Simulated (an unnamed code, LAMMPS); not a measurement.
# Which site? N in place of O in amorphous 84HfO2-16Y2O3 (mol %) (83 atoms), part 3 of 3

Aim: make N in place of O at several sites of amorphous 84HfO2-16Y2O3 (mol %) (83 atoms), relax each, and compare their energies.

unnamed code; Kohn-Sham DFT, PBE, PAW (set soft_2), plane waves.

The cell: 21 Hf, 8 Y and 54 O. The quench rate of 50 K/ps far exceeds what a furnace or splat quench reaches. The starting topology of bonds comes from the classical model. Sampling is at Γ alone, for a cell whose shortest periodic width is 11 Å. Spin–orbit coupling is left out.

So far. Step 8 (N on a site of O, site O58): The relaxation converged after 11 steps, 0.225 eV below its start, with a largest force component of 0.024 eV/Å.

## (8) N on a site of O, site O58 (continued)

A closer look about the N atom, after relaxation: 14 atoms, nearest first, numbered in the order of the input, with positions taken from that point.

```tsv
atom	x	y	z	distance (Å)	bonds	moment (μB)
N58	0.00	0.00	0.00	0.00	4	0.60
Hf7	1.42	-0.64	-1.49	2.16	6	0.00
Hf8	0.81	-1.28	1.63	2.23	6	0.00
Hf19	-1.30	1.22	1.38	2.26	6	0.00
O47	2.19	-1.70	0.16	2.78	3	0.01
O32	-0.57	-2.66	0.67	2.80	3	0.06
O63	-1.55	2.30	-0.38	2.81	3	0.02
O60	-2.34	-1.08	-1.24	2.86	3	0.02
O36	-0.29	0.03	2.88	2.89	4	0.00
O76	0.60	0.84	-2.72	2.91	3	0.01
Y25	-1.63	0.94	-2.32	2.99	7	0.00
O70	0.11	2.70	1.51	3.10	3	0.02
O48	-2.68	-0.41	1.60	3.15	3	0.01
O44	0.12	-2.18	-2.27	3.16	4	0.00
```

The column of bonds counts only the pairs O-Hf within 2.82 Å, O-Y within 3.00 Å, Hf-N within 2.88 Å, Y-N within 3.38 Å; other neighbours, such as metal atoms beside each other in a compound, aren't counted, and periodic images can show an atom twice.

The largest move is 0.26 Å, by N58.

## (9) N on a site of O, site O67

The site has 4 bonded neighbours (YHf3) at 2.25 Å on average. 

Input and log are left out; they have the form of those shown for this kind of step.

Wall time 2.6 min (4 threads of INTEL XEON PLATINUM 8581C at 2.10GHz (Emerald Rapids), shared host); peak memory 3.5 GiB; 10 min of CPU time.

The relaxation converged after 6 steps, 0.141 eV below its start, with a largest force component of 0.045 eV/Å.

## (10) N on a site of O, site O56

The site has 3 bonded neighbours (YHf2) at 2.12 Å on average. 

Input and log are left out; they have the form of those shown for this kind of step.

The job ended after 3.1 min (4 threads of INTEL XEON PLATINUM 8581C at 2.10GHz (Emerald Rapids), shared host; peak memory 3.5 GiB; 12 min of CPU time).

The relaxation converged after 7 steps, 0.237 eV below its start, with a largest force component of 0.028 eV/Å.

A closer look about the N atom, after relaxation: 13 atoms, nearest first, numbered in the order of the input, with positions taken from that point.

```tsv
atom	x	y	z	distance (Å)	bonds	moment (μB)
N56	0.00	0.00	0.00	0.00	3	0.55
Hf15	-0.58	0.70	1.92	2.12	6	0.01
Hf16	2.03	0.31	-0.56	2.13	6	0.00
Y23	-1.10	-1.34	-1.44	2.26	6	0.00
O40	-1.72	0.92	-1.45	2.42	3	0.14
O68	1.57	1.35	1.71	2.69	4	0.00
O54	2.32	-1.14	0.86	2.72	3	0.06
O76	-2.04	-0.75	2.10	3.02	3	0.00
O30	1.87	-0.49	-2.36	3.05	3	0.00
O38	-0.82	2.69	1.19	3.05	4	0.01
O41	1.52	2.47	-1.10	3.10	3	0.00
O69	0.39	-0.83	3.01	3.15	3	0.01
O65	0.74	-3.04	-0.78	3.23	4	0.01
```

The column of bonds counts only the pairs O-Hf within 2.82 Å, O-Y within 3.00 Å, Hf-N within 2.88 Å, Y-N within 3.05 Å; other neighbours, such as metal atoms beside each other in a compound, aren't counted, and periodic images can show an atom twice.

The largest move is 0.17 Å, by N56.

## (11) N on a site of O, site O72

The site has 4 bonded neighbours (Y2Hf2) at 2.32 Å on average. 

Input and log are left out; they have the form of those shown for this kind of step.

The job ended after 3.2 min (4 threads of INTEL XEON PLATINUM 8581C at 2.10GHz (Emerald Rapids), shared host; peak memory 3.5 GiB; 12 min of CPU time).

The relaxation converged after 7 steps, 0.176 eV below its start, with a largest force component of 0.022 eV/Å.

The surroundings of the N atom, after relaxation, nearest first, numbered as they follow in the input and with coordinates relative to it.

```tsv
atom	x	y	z	distance (Å)	bonds	moment (μB)
N72	0.00	0.00	0.00	0.00	4	0.61
Hf12	-2.00	-0.63	0.39	2.14	6	0.00
Y22	0.61	1.90	-1.28	2.37	6	0.00
Hf4	2.26	-0.67	-0.51	2.41	6	0.00
Y27	0.94	-0.07	2.30	2.48	7	0.01
O31	-1.31	0.47	2.21	2.61	4	0.04
O59	2.46	1.03	0.58	2.72	4	0.02
O70	1.10	-1.60	-1.91	2.73	3	0.04
O40	1.92	-1.85	0.99	2.84	3	0.00
O71	-1.44	-2.44	-0.51	2.88	3	0.03
O82	-0.67	0.79	-2.71	2.90	3	0.01
```

The column of bonds counts only the pairs O-Hf within 2.82 Å, O-Y within 3.00 Å, Hf-N within 2.88 Å, Y-N within 3.05 Å; other neighbours, such as metal atoms beside each other in a compound, aren't counted, and periodic images can show an atom twice.

The largest move is 0.14 Å, by N72.

## (12) N on a site of O, site O83

The site has 3 bonded neighbours (YHf2) at 2.13 Å on average. 

Input and log are left out; they have the form of those shown for this kind of step.

Elapsed: 3.6 min, on 4 threads of INTEL XEON PLATINUM 8581C at 2.10GHz (Emerald Rapids), shared host; peak memory 3.5 GiB; 14 min of CPU time.

The relaxation converged after 9 steps, 0.155 eV below its start, with a largest force component of 0.039 eV/Å.

A closer look about the N atom, after relaxation: 11 atoms, nearest first, numbered in the order of the input, with positions taken from that point.

```tsv
atom	x	y	z	distance (Å)	bonds	moment (μB)
N83	0.00	0.00	0.00	0.00	3	0.60
Hf17	-1.81	-0.62	0.85	2.10	7	0.00
Hf3	0.62	1.84	-0.84	2.12	6	0.00
Y25	2.13	-0.96	0.02	2.34	6	0.00
O54	-1.77	-1.43	-1.27	2.61	3	0.06
O75	0.74	2.60	0.97	2.87	2	0.06
O42	2.55	1.14	-0.93	2.95	3	0.00
O33	-0.23	0.87	-2.81	2.95	3	0.02
O68	-2.72	1.07	-0.55	2.97	4	0.00
O80	-0.94	-1.06	2.65	3.01	3	0.01
O63	2.32	0.31	2.03	3.10	3	0.01
```

The column of bonds counts only the pairs O-Hf within 2.82 Å, O-Y within 3.00 Å, Hf-N within 2.88 Å, Y-N within 3.05 Å; other neighbours, such as metal atoms beside each other in a compound, aren't counted, and periodic images can show an atom twice.

The largest move is 0.12 Å, by O75.

## (13) N on a site of O, site O64

The site has 3 bonded neighbours (Hf3) at 2.21 Å on average. 

Input and log are left out; they have the form of those shown for this kind of step.

Elapsed: 3.9 min, on 4 threads of INTEL XEON PLATINUM 8581C at 2.10GHz (Emerald Rapids), shared host; peak memory 3.5 GiB.

The relaxation converged after 9 steps, 0.153 eV below its start, with a largest force component of 0.010 eV/Å.

## (14) The sites compared

All these cells hold the same atoms, so their energies can be compared with no chemical potential.

```tsv
site	neighbours	mean distance (Å)	atoms within 6 Å	energy over the best site (eV)	before relaxation (eV)	gain on relaxing (eV)	moment (μB)
O64	Hf3	2.21	61	0.00	0.00	0.15	1.0
O72	Y2Hf2	2.32	65	0.11	0.13	0.18	1.0
O33	Hf3	2.18	65	0.11	0.10	0.14	1.0
O83	YHf2	2.13	67	0.12	0.12	0.16	1.0
O56	YHf2	2.12	64	0.15	0.24	0.24	1.0
O58	Hf3	2.13	64	0.20	0.27	0.23	1.0
O79	Y2Hf2	2.34	69	0.22	0.19	0.13	1.0
O67	YHf3	2.25	66	0.29	0.28	0.14	1.0
O46	Hf2	1.94	67	0.47	0.52	0.20	1.0
```

Neighbours are those of the relaxed host within 2.82 Å (O-Hf), 3.00 Å (O-Y); other pairs aren't counted.

## (15) What came out

The cheapest site is O64 (3 neighbours, Hf3); the dearest, O46 (2 neighbours, Hf2), costs 0.47 eV more. By coordination the energies over the best site are 0.47 eV with 2 neighbours, 0.00 to 0.20 eV with 3 neighbours and 0.11 to 0.29 eV with 4 neighbours. Relaxation gains 0.13 to 0.24 eV and leaves the best site the same.

Caveats: Defects are neutral and interact with their images. The reference ran with fermi-dirac smearing of 0.025 eV, but 9 of the 9 defect cells with fermi-dirac smearing of 0.025 eV, spin polarised. In a disordered cell the relaxation can also rearrange atoms far from the site. In the spin-polarised runs the search for a state of lower energy was switched off. Only 9 of the 54 O sites were tried; unless symmetry makes the others alike to these, a cheaper one may exist. A local or semilocal functional tends to spread out the unpaired spin of such defects. The pressure of -4.6 GPa shows the cell to be stretched for this functional.

The DFT runs together took 39 min of wall time.

[Logs are printed without paths, hosts, clocks, repeated set-up lines and the standing remarks that a program may print on its own settings, such as how far it seeks lower states.]

[Hosts, paths, dates, database ids (printed as entryN), source tags and the programs' standing remarks are cut or masked in the printed files.]
